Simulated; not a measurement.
Entries from a set of simulations; values are calculated unless marked as measured.

LiZnF3 (model cell, started as cubic perovskite with Zn in the octahedra): the cell at rest. It takes space group Pm-3m (No. 221, cubic). Conventional cell: a = 3.968 Å, b = 3.968 Å, c = 3.968 Å, α = 90.00°, β = 90.00°, γ = 90.00°. Nearest to Li lie 12 F at 2.81 Å. Zn has 6 F at 1.98 Å nearest. Nearest to F lie 2 Zn at 1.98 Å. Farther neighbours and most contacts between anions are not listed. The calculation used DFT PBEsol, scalar-relativistic, plane waves, PAW; PAW set soft_1, with cutoff 420 eV, 8×8×8 k-mesh, fixed occupations, PAW set soft 1 in one of its runs. The space group after relaxation (within 0.01 Å) is Pm-3m, the lattice constant a is 3.968 Å and the lattice constant b is 3.968 Å. The lattice constant c is 3.968 Å. The volume per atom is 12.5 Å³ and the gap on the k-mesh is 3.08 eV. It took 3 runs, 8.4 s in all on 4 threads of Intel Xeon Platinum 8375C at 2.90GHz (Ice Lake), shared host (the runs of this entry). The forces vanish by symmetry and the pressure is -0.007 GPa, within the tolerances set. The cell now holds 12.49 Å³/atom. The relaxation keeps the symmetry of its start, so it says nothing on stability against lower symmetry. The structure was built from a prototype and need not be the compound's stable phase. The PAW files were made for PBE and serve the other functionals too. The starting cell was built on a prototype and not taken from a measurement, so the phase need not exist.

```xyz
5
Lattice="3.9677 0.0000 0.0000 0.0000 3.9677 0.0000 0.0000 0.0000 3.9677" Properties=species:S:1:pos:R:3 pbc="T T T"
Li    0.0000    0.0000    0.0000
Zn    1.9839    1.9839    1.9839
F     1.9839    1.9839    0.0000
F     1.9839    0.0000    1.9839
F     0.0000    1.9839    1.9839
```

[Logs are printed without paths, hosts, clocks, repeated set-up lines and the standing remarks that a program may print on its own settings, such as how far it seeks lower states.]

[Hosts, paths, dates, database ids (printed as entryN), source tags and the programs' standing remarks are cut or masked in the printed files.]
